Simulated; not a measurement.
```xyz
21
Lattice="2.884 0.000 0.000 -1.442 2.497 0.000 0.000 0.000 65.113" Properties=species:S:1:pos:R:3 subject="I(V) of Au(111) / 5.5 Å vacuum / Ti(0001)" method="plane-wave DFT, PBE, PAW files; density and current solved under bias between two reservoirs (Landauer), atoms on ideal sites; PAW set soft_1 (and 1 further level or step)" program="unnamed code" settings_of_one_run="cutoff 420 eV, 8×8×1 k-mesh, Fermi-Dirac occupations, smearing width 0.1 eV, left face Au(111), right face Ti(0001), gap 5.5 A, plane to plane, PAW set soft 1" cost="2 runs, 2.4 h in all on 4 threads of Arm Neoverse V1, shared host (the runs of this entry)" notes="The program’s warnings: xc potential rough in thin density. On every other k-point the current differs by up to 3.8 % (at -0.5 V), a sign, though no proof, that the mesh serves. Spin-orbit coupling is left out, which matters for Au." conductance_at_0_v="8.0e13 S/m²" current_density_at_minus_1_v="-5.35e13 A/m²" current_density_at_minus_0p5_v="-3.48e13 A/m²" current_density_at_0p5_v="2.96e13 A/m²" current_density_at_1_v="4.84e13 A/m²" voltage_drop_at_1_v="0.964 V"
Au    0.000    0.000    7.000
Au    0.000    1.665    9.355
Au    1.442    0.832   11.709
Au    0.000    0.000   14.064
Au    0.000    1.665   16.418
Au    1.442    0.832   18.773
Au    0.000    0.000   21.127
Au    0.000    1.665   23.482
Au    1.442    0.832   25.837
Au    0.000    0.000   28.191
Au    0.000    1.665   30.546
Ti    0.000    1.665   36.046
Ti    1.442    0.832   38.498
Ti    0.000    1.665   40.950
Ti    1.442    0.832   43.401
Ti    0.000    1.665   45.853
Ti    1.442    0.832   48.305
Ti    0.000    1.665   50.757
Ti    1.442    0.832   53.209
Ti    0.000    1.665   55.661
Ti    1.442    0.832   58.113
```

[Logs are printed without paths, hosts, clocks, repeated set-up lines and the standing remarks that a program may print on its own settings, such as how far it seeks lower states.]

[Hosts, paths, dates, database ids (printed as entryN), source tags and the programs' standing remarks are cut or masked in the printed files.]
